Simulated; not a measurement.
# Ba (Im-3m): phonon-mediated transition temperature

What Tc do the phonons of Ba (Im-3m) give, and how does it depend on μ*? The cell shown first is a relaxed one, from steps not shown here.

Main program and level: unnamed code; DFT r2SCAN, scalar-relativistic, plane waves, PAW, in the first sound run; inputs show where later runs differ.

## 1. The cell after earlier relaxation steps

Symmetry: Im-3m, No. 229, cubic system. Conventional cell: a = 5.057 Å, b = 5.057 Å, c = 5.057 Å, α = 90.00°, β = 90.00°, γ = 90.00°. Nearest to Ba lie 8 Ba at 4.38 Å.

Coordinates:

```cif
data_structure
_symmetry_space_group_name_H-M 'P 1'
_symmetry_Int_Tables_number 1
_cell_length_a 4.3799
_cell_length_b 4.3799
_cell_length_c 4.3799
_cell_angle_alpha 109.471
_cell_angle_beta 109.471
_cell_angle_gamma 109.471
_cell_volume 64.68
loop_
_atom_site_label
_atom_site_type_symbol
_atom_site_fract_x
_atom_site_fract_y
_atom_site_fract_z
_atom_site_occupancy
Ba1 Ba 0.00000 0.00000 0.00000 1
```

## 2. Resistivity: r2SCAN at its own relaxed cell

The run that gives the couplings also evaluates McMillan's and Allen and Dynes's formulas and, where asked, the Eliashberg equations, over a range of μ*.

File input.yaml:

```yaml
crystal:
  lattice:
    - [-2.528745594, 2.528745594, 2.528745594]
    - [2.528745594, -2.528745594, 2.528745594]
    - [2.528745594, 2.528745594, -2.528745594]
  atoms:
    - { symbol: Ba, position: [0.0, 0.0, 0.0] }
kpoints:
  mp_grid: { grid: [9, 9, 9] }
hamiltonian:
  xc: r2scan
scf:
  occupations: { method: methfessel_paxton, width: 0.2 }
output:
  eigenvalues: true
phonons:
  method: dfpt
  qmesh: [3, 3, 3]
  temperatures: { t_max: 1000, t_step: 50 }
  qpath:
    path:
      - [[0.0, 0.0, 0.0], [0.5, -0.5, 0.5], [0.0, 0.0, 0.5], [0.0, 0.0, 0.0], [0.25, 0.25, 0.25], [0.5, -0.5, 0.5]]
      - [[0.25, 0.25, 0.25], [0.0, 0.0, 0.5]]
    npoints: 10
  electrical_resistivity:
    mesh: [12, 12, 12]
    temperatures: [20.0, 50.0, 80.0, 100.0, 150.0, 200.0, 273.0, 300.0, 400.0, 500.0, 600.0, 800.0]
  superconductivity: { mesh: [12, 12, 12] }
```

Started as:

```sh
dft run input.yaml --threads 4 --pin off --max-ram 12288MiB --backend cpu --events-out ev --progress --plain --runs-dir out
```

Numbers of over 12 decimals in the logs are rounded to 6 here.

Output:

```text
Engine: dft, aarch64-unknown-linux-gnu
Pseudopotentials: kind: paw
Pseudopotential: Ba, paw, valence charge 10, recommended cutoff 500 eV (meta_gga), Ba.paw
Functional definition: r2SCAN
  parameter k0 = 0.174
  parameter k1 = 0.065
  parameter a1 = 4.9479
  exchange = r2scan_x(k0 = k0, k1 = k1, a1 = a1)
  correlation = r2scan_c
Crystal: 1 atoms, lattice volume = 64.681 Å³
Basis set: ecut = 500 eV, 1601 PW (Γ), exchange–correlation on 160×160×160 points (125 copies of the dense FFT grid, shifted against one another)
Bands: 9, of which v1, the nominal top of the filled ones, is band 5 counted from 1 (4 counted from 0)
Symmetry: 48 space group operations
k-points: 75 of 729 (irreducible under 8 space group operations, time reversal used)
Non-local potential: Ba, projectors of the file, l = 0: 3, l = 1: 2, l = 2: 2, l = 3: 2
PAW form: soft (Blöchl's): semilocal exchange-correlation on the pseudo side does not see the compensation charge
PAW frozen core: Ba, regenerated for the run's functional (the file was generated under x = pbe(κ = 0.804, μ = 0.219515), c = pbe(β = 0.066725))
PAW one-centre angular grid: Ba, 302 points (default); XC on 160 Gauss nodes
Initial density: superposition of atomic densities (neutral atoms: chi_scale 0, normalization atom), corrected by the library's trained network
Initial wavefunctions: pseudopotential atomic-orbital guess
Functional: x = r2scan, c = r2scan; τ floored in thin density (d = 2e-4 eV/Å³)
SCF iter   1: F=—  HF=-5964.414829 eV  |F-HF|=—  |Δ(HF+E_count)|=         —  Δρ=2.91e-3  dr2=1.05e-2  dr2_τ=1.07e-3  ethr=1.77e-3  ⟨swp⟩=7.2  Hψ=6378  notcnv=0
preconditioner: auto → none  [insulator: Δε(μ)=0.157 eV  Ē_g=3.032 eV  σ=0.200 eV  W_gap=0.56  n_scr=12 (ndim 8)  ℏωp=6.5 eV  f_vac=0.000  D(μ)=1.07/eV (n_scr^D=0)  ε∞_Penn≈5.6]
SCF iter   2: F=—  HF=-5964.458638 eV  |F-HF|=—  |Δ(HF+E_count)|=   4.38e-2  S|Δr|=    0.00e0  Δρ=1.20e-3  dr2=9.83e-4  dr2_τ=1.65e-4  ethr=1.05e-4  ⟨swp⟩=2.0  Hψ=1878  notcnv=0
SCF iter   3: F=—  HF=-5964.459103 eV  |F-HF|=—  |Δ(HF+E_count)|=   4.65e-4  S|Δr|=    0.00e0  Δρ=4.84e-4  dr2=1.12e-4  dr2_τ=1.10e-5  ethr=9.83e-6  ⟨swp⟩=2.5  Hψ=1085  notcnv=0
SCF iter   4: F=—  HF=-5964.459267 eV  |F-HF|=—  |Δ(HF+E_count)|=   1.63e-4  S|Δr|=    0.00e0  Δρ=8.90e-5  dr2=4.68e-6  dr2_τ=2.49e-7  ethr=1.12e-6  ⟨swp⟩=2.0  Hψ=993  notcnv=0
SCF iter   5: F=—  HF=-5964.459271 eV  |F-HF|=—  |Δ(HF+E_count)|=   3.96e-6  S|Δr|=    0.00e0  Δρ=9.47e-6  dr2=5.90e-8  dr2_τ=1.12e-9  ethr=4.68e-8  ⟨swp⟩=2.9  Hψ=1104  notcnv=0
SCF iter   6: F=—  HF=-5964.459271 eV  |F-HF|=—  |Δ(HF+E_count)|=   5.54e-7  S|Δr|=    0.00e0  Δρ=8.38e-7  dr2=3.90e-10  dr2_τ=2.75e-11  ethr=5.90e-10  ⟨swp⟩=2.1  Hψ=1024  notcnv=0
SCF iter   7: F=-5964.459271 eV  HF=-5964.459271 eV  |F-HF|=8.19e-12  |Δ(HF+E_count)|=  6.38e-10  S|Δr|=    0.00e0  Δρ=3.96e-8  dr2=1.20e-12  dr2_τ=1.82e-13  ethr=1.00e-12  ⟨swp⟩=5.4  Hψ=4171  notcnv=0
SCF 1 converged in 7 iterations: F = -5964.459271 eV  dr2 = 1.20e-12
  greatest PAW one-centre occupation: 0.952 electrons in one spin orbital (limit 2), on the Ba atom at site 0 (counted from 0), in its partial waves of l = 0
DFPT response loops at Γ: preconditioner auto → Kerker (q_TF=auto, 1.999 Å⁻¹) (partly filled bands, converged f_vac=0.000); β = 1.00, the filter's whole step (`scf.mixing.beta` (0.50) is not read by the response loops under this deck's `scf.mixing.preconditioner`; to damp them name `kerker` or `kerker_dos`, under which they read `scf.mixing.beta`, and type it under 1.00, their step now; both keys bind the ground state too); Broyden in place of MSR1
NSCF: frozen V_eff on 35 k-points
NSCF: frozen V_eff on 810 k-points
DFPT response loops at q = (0, 0, 0.333333) (fractional): mixed as the last ones told, above
NSCF: frozen V_eff on 810 k-points
DFPT response loops at q = (0, 0.333333, 0.333333) (fractional): mixed as the last ones told, above
NSCF: frozen V_eff on 450 k-points
DFPT response loops at q = (0.333333, 0.333333, -0.333333) (fractional): mixed as the last ones told, above
k-points: 35 of 729
SCF iter   1: F=—  HF=-5964.414810 eV  |F-HF|=—  |Δ(HF+E_count)|=         —  Δρ=2.92e-3  dr2=1.05e-2  dr2_τ=1.07e-3  ethr=1.77e-3  ⟨swp⟩=7.2  Hψ=2954  notcnv=0
SCF iter   2: F=—  HF=-5964.458633 eV  |F-HF|=—  |Δ(HF+E_count)|=   4.38e-2  S|Δr|=    0.00e0  Δρ=1.20e-3  dr2=9.79e-4  dr2_τ=1.66e-4  ethr=1.05e-4  ⟨swp⟩=2.0  Hψ=876  notcnv=0
SCF iter   3: F=—  HF=-5964.459102 eV  |F-HF|=—  |Δ(HF+E_count)|=   4.68e-4  S|Δr|=    0.00e0  Δρ=4.87e-4  dr2=1.14e-4  dr2_τ=1.11e-5  ethr=9.79e-6  ⟨swp⟩=2.5  Hψ=505  notcnv=0
SCF iter   4: F=—  HF=-5964.459267 eV  |F-HF|=—  |Δ(HF+E_count)|=   1.65e-4  S|Δr|=    0.00e0  Δρ=8.90e-5  dr2=4.68e-6  dr2_τ=2.51e-7  ethr=1.14e-6  ⟨swp⟩=2.0  Hψ=463  notcnv=0
SCF iter   5: F=—  HF=-5964.459271 eV  |F-HF|=—  |Δ(HF+E_count)|=   3.89e-6  S|Δr|=    0.00e0  Δρ=9.25e-6  dr2=5.61e-8  dr2_τ=1.11e-9  ethr=4.68e-8  ⟨swp⟩=2.9  Hψ=515  notcnv=0
SCF iter   6: F=—  HF=-5964.459271 eV  |F-HF|=—  |Δ(HF+E_count)|=   4.35e-7  S|Δr|=    0.00e0  Δρ=8.48e-7  dr2=4.05e-10  dr2_τ=2.73e-11  ethr=5.61e-10  ⟨swp⟩=2.1  Hψ=479  notcnv=0
SCF iter   7: F=-5964.459271 eV  HF=-5964.459271 eV  |F-HF|=1.82e-12  |Δ(HF+E_count)|=  6.81e-10  S|Δr|=    0.00e0  Δρ=3.95e-8  dr2=1.26e-12  dr2_τ=1.94e-13  ethr=1.00e-12  ⟨swp⟩=2.0  Hψ=1038  notcnv=0
SCF 2 converged in 7 iterations: F = -5964.459271 eV  dr2 = 1.26e-12
NSCF: frozen V_eff on 35 k-points
NSCF: frozen V_eff on 35 k-points
[...]
SCF converged after 7 iterations
Stability not checked: this state was not tested for a lower state beside it, because cold or Methfessel-Paxton smearing, or corrected tetrahedra, fill the levels in a way that the test cannot read (fill_not_monotonic; see scf.lower_state_search)
Free energy (F): -5964.459271 eV
Harris-Foulkes:  -5964.459271 eV  (|F-HF|=8.19e-12)
Internal energy: -5964.462059 eV  (E = F + TS)
E sigma→0 (E₀):  -5964.459968 eV
Entropy (-TS):   0.002788 eV (2.788 meV/atom)
Fermi energy:    5.705793 eV
--- Per-component energies (eV) ---
  E_band       = -92.356274
  E_kinetic    = 166.159211
  E_local      = -382.188430  (includes V_loc(G=0)·N_el)
  E_nonlocal   = 55.808511
  E_hartree    = 120.314961
  E_xc         = -154.963345
  E_vxc        = -144.654954  (∫ρ·V_xc dr)
  E_paw        = -5251.583670  (= ΣΔE_a)
  E_vpaw       = -35.301633  (= ΣTr[D̂ρ^β])
  E_aug_tail   = -0.000001  (compensation charges beyond the density's cutoff)
  E_vtau       = 7.191087  (kinetic-family band-sum trace: ∫τ·v_τ [+ j·A + Jᵃ·Aᵃ] dr)
  E_ewald      = -518.079711
  E_core_change = 0.070416  (= ΣΔE_core)
  E_smearing   = 0.002788  (= −TS)
[...]
800.00      7.2800e1              no      7.2800e1      7.2800e1      7.2800e1        8.7762e1          7.0862e1
  mean free path at 20 K (of a tensor a third of its trace): 749 nm by what each carries, 454 by the Fermi surface alone
  Hall coefficient in a weak field at 20 K (a third of the trace): 1.733e-9 m³/C (as a tensor it moves by 5.2 % between the two finest meshes); by each state's relaxation time: 1.837e-9 m³/C; by a constant relaxation time: 7.739e-10 m³/C
  mean free path at 50 K (of a tensor a third of its trace): 104 nm by what each carries, 74.4 by the Fermi surface alone
  Hall coefficient in a weak field at 50 K (a third of the trace): 1.391e-9 m³/C (as a tensor it moves by 1.6 % between the two finest meshes); by each state's relaxation time: 1.492e-9 m³/C; by a constant relaxation time: 7.791e-10 m³/C
  mean free path at 80 K (of a tensor a third of its trace): 56.6 nm by what each carries, 41.4 by the Fermi surface alone
  Hall coefficient in a weak field at 80 K (a third of the trace): 1.348e-9 m³/C (as a tensor it moves by 2.1 % between the two finest meshes); by each state's relaxation time: 1.439e-9 m³/C; by a constant relaxation time: 7.799e-10 m³/C
  mean free path at 100 K (of a tensor a third of its trace): 43.9 nm by what each carries, 32.3 by the Fermi surface alone
  Hall coefficient in a weak field at 100 K (a third of the trace): 1.339e-9 m³/C (as a tensor it moves by 2.4 % between the two finest meshes); by each state's relaxation time: 1.428e-9 m³/C; by a constant relaxation time: 7.800e-10 m³/C
  mean free path at 150 K (of a tensor a third of its trace): 28.4 nm by what each carries, 20.9 by the Fermi surface alone
  Hall coefficient in a weak field at 150 K (a third of the trace): 1.332e-9 m³/C (as a tensor it moves by 2.9 % between the two finest meshes); by each state's relaxation time: 1.417e-9 m³/C; by a constant relaxation time: 7.798e-10 m³/C
  mean free path at 200 K (of a tensor a third of its trace): 21.1 nm by what each carries, 15.5 by the Fermi surface alone
  Hall coefficient in a weak field at 200 K (a third of the trace): 1.330e-9 m³/C (as a tensor it moves by 3.4 % between the two finest meshes); by each state's relaxation time: 1.412e-9 m³/C; by a constant relaxation time: 7.787e-10 m³/C
  mean free path at 273 K (of a tensor a third of its trace): 15.3 nm by what each carries, 11.2 by the Fermi surface alone
  Hall coefficient in a weak field at 273 K (a third of the trace): 1.329e-9 m³/C (as a tensor it moves by 4.0 % between the two finest meshes); by each state's relaxation time: 1.406e-9 m³/C; by a constant relaxation time: 7.759e-10 m³/C
  mean free path at 300 K (of a tensor a third of its trace): 13.9 nm by what each carries, 10.2 by the Fermi surface alone
  Hall coefficient in a weak field at 300 K (a third of the trace): 1.329e-9 m³/C (as a tensor it moves by 4.3 % between the two finest meshes); by each state's relaxation time: 1.405e-9 m³/C; by a constant relaxation time: 7.745e-10 m³/C
  mean free path at 400 K (of a tensor a third of its trace): 10.3 nm by what each carries, 7.51 by the Fermi surface alone
  Hall coefficient in a weak field at 400 K (a third of the trace): 1.329e-9 m³/C (as a tensor it moves by 5.4 % between the two finest meshes); by each state's relaxation time: 1.398e-9 m³/C; by a constant relaxation time: 7.679e-10 m³/C
  mean free path at 500 K (of a tensor a third of its trace): 8.14 nm by what each carries, 5.92 by the Fermi surface alone
  Hall coefficient in a weak field at 500 K (a third of the trace): 1.330e-9 m³/C (as a tensor it moves by 6.8 % between the two finest meshes); by each state's relaxation time: 1.391e-9 m³/C; by a constant relaxation time: 7.591e-10 m³/C
  mean free path at 600 K (of a tensor a third of its trace): 6.70 nm by what each carries, 4.85 by the Fermi surface alone
  Hall coefficient in a weak field at 600 K (a third of the trace): 1.331e-9 m³/C (as a tensor it moves by 8.2 % between the two finest meshes); by each state's relaxation time: 1.384e-9 m³/C; by a constant relaxation time: 7.482e-10 m³/C
  mean free path at 800 K (of a tensor a third of its trace): 4.92 nm by what each carries, 3.52 by the Fermi surface alone
  Hall coefficient in a weak field at 800 K (a third of the trace): 1.325e-9 m³/C (as a tensor it moves by 11.0 % between the two finest meshes); by each state's relaxation time: 1.360e-9 m³/C; by a constant relaxation time: 7.194e-10 m³/C
  the resistivity times a path that all electrons share, by the Fermi surface of the deck's mesh alone (a third of the trace): 2.566e-15 Ω·m²
  not converged in the mesh (λ; λ_tr; the resistivity at 20 K by 14.40 %; the resistivity at 50 K by 7.11 %; the resistivity at 80 K by 5.84 %; the resistivity at 100 K by 5.43 %; the resistivity at 150 K by 4.73 %; the resistivity at 200 K by 4.20 %; the resistivity at 273 K by 3.65 %; the resistivity at 300 K by 3.50 %; the resistivity at 400 K by 3.22 %; the resistivity at 500 K by 3.13 %; the resistivity at 600 K [...]
  vibrations of 27 cells: unjudged by the run; compare a larger repeat
  the changes of the potential over all sites missed a rigid shift's by 0.00 % (the site terms' by 0.01 %, the kinetic term's by 0.04 %)
  at the force constants' own smearing the fine mesh and the k-points of their solves give squared frequencies that differ by 1.4 % of the larger at the most, at (0, 0.3333, 0.3333)
--- Superconductivity: potentials and phonons of a 3×3×3 supercell ---
           mesh         λ    ħω_log (meV)  μ* declared at (meV)
       12×12×12    0.2133           5.237                5.848
          6×6×6    0.2384           5.072                5.652
          3×3×3    0.5615           6.205                6.633
  λ by the species' shares of the modes' patterns: Ba 0.2133
  with the Fermi level up to 9.2 meV (the hardest mode) off, states and modes as they are: density of states 0.5563 to 0.5687 /eV of one spin and cell, λ 0.2129 to 0.2146
  transition temperature on the deck's mesh (K), isotropic and anisotropic, restricted to the Fermi surface (FSR) and over the full bandwidth (FBW), and the last with the density of states resolved in a narrower window:
        μ*   McMillan   Allen–Dynes      iso. FSR      iso. FBW    aniso. FSR    aniso. FBW  narrow window
      0.08      0.002         0.002    none_found    none_found    none_found    none_found     none_found
      0.10      0.000         0.000    none_found    none_found    none_found    none_found     none_found
      0.12      0.000         0.000    none_found    none_found    none_found    none_found     none_found
      0.13      0.000         0.000    none_found    none_found    none_found    none_found     none_found
      0.14      0.000         0.000    none_found    none_found    none_found    none_found     none_found
      0.16      0.000         0.000    none_found    none_found    none_found    none_found     none_found
      0.20          -             -    none_found    none_found    none_found    none_found     none_found
  none_found: no transition down to 0.1 K
  isotope coefficients −∂ln Tc/∂ln M under μ* = 0.13, the force constants as they are, of the isotropic transitions restricted to the Fermi surface and over the full bandwidth: Ba - and -
  not converged in the mesh (λ): between neighbouring meshes, the two finest first, λ moves by 11.77 % and 135.54 % and the anisotropic transition temperature over the full bandwidth at μ* = 0.13 by nothing (neither mesh has one) and (not known); converged means that the two finest part by at most 2.00 % and 5.00 %
  vibrations of 27 cells: unjudged by the run; compare a larger repeat
  the changes of the potential over all sites missed a rigid shift's by 0.00 % (the site terms' by 0.01 %, the kinetic term's by 0.04 %)
  at the force constants' own smearing the fine mesh and the k-points of their solves give squared frequencies that differ by 1.4 % of the larger at the most, at (0, 0.3333, 0.3333)
```

It took 5.4 min on 4 threads of Arm Neoverse V1, shared host; peak memory 8.1 GiB; 21 min of CPU time.

Reading the cycles: dr2 is the Hartree energy of the density residual (eV), the measure of convergence; HF is the Harris–Foulkes estimate of the energy, which meets the free energy F at convergence.

Numbers from this step:

* volume per atom: 64.68 Å³
* metallic on mesh: yes
* gap on the k-mesh: 0 eV
* zero point energy: 0.009399 eV/cell
* share of imaginary modes in the plain interpolation between solved wavevectors: 0
* highest frequency, solved or plainly interpolated: 75.6 cm⁻¹
* Debye temperature (second moment): 98 K
* resistivity at 300 K: 25.24 μΩ cm
* coupling constant λ: 0.2133
* density of states at the Fermi level: 0.5611 states/eV a spin and cell
* log mean phonon energy ħω_log: 5.237 meV
* transport coupling constant λ_tr: 0.2016, 0.2016, 0.2016 (xx, yy, zz)
* Drude plasma energy: 2.884, 2.884, 2.884 eV (xx, yy, zz)
* resistivity times mean free path: 25.66, 25.66, 25.66 × 10⁻¹⁶ Ω m² (xx, yy, zz)
* second-moment phonon energy ħω₂: 5.848 meV
* coupling λ by branch: 0.118, 0.0509, 0.0448 (branches by rank of frequency)

An empty cell: under 1 mK by a formula, or no transition down to the floor of the Eliashberg search. Transition temperatures:

| μ* | McMillan Tc (K) | Allen–Dynes Tc (K) |
| --- | --- | --- |
| 0.08 | 0.00173 | 0.00174 |
| 0.1 | - | - |
| 0.12 | - | - |
| 0.13 | - | - |
| 0.14 | - | - |
| 0.16 | - | - |
| 0.2 | - | - |

[end of part 1 of 2]

[Logs are printed without paths, hosts, clocks, repeated set-up lines and the standing remarks that a program may print on its own settings, such as how far it seeks lower states.]

[Hosts, paths, dates, database ids (printed as entryN), source tags and the programs' standing remarks are cut or masked in the printed files.]
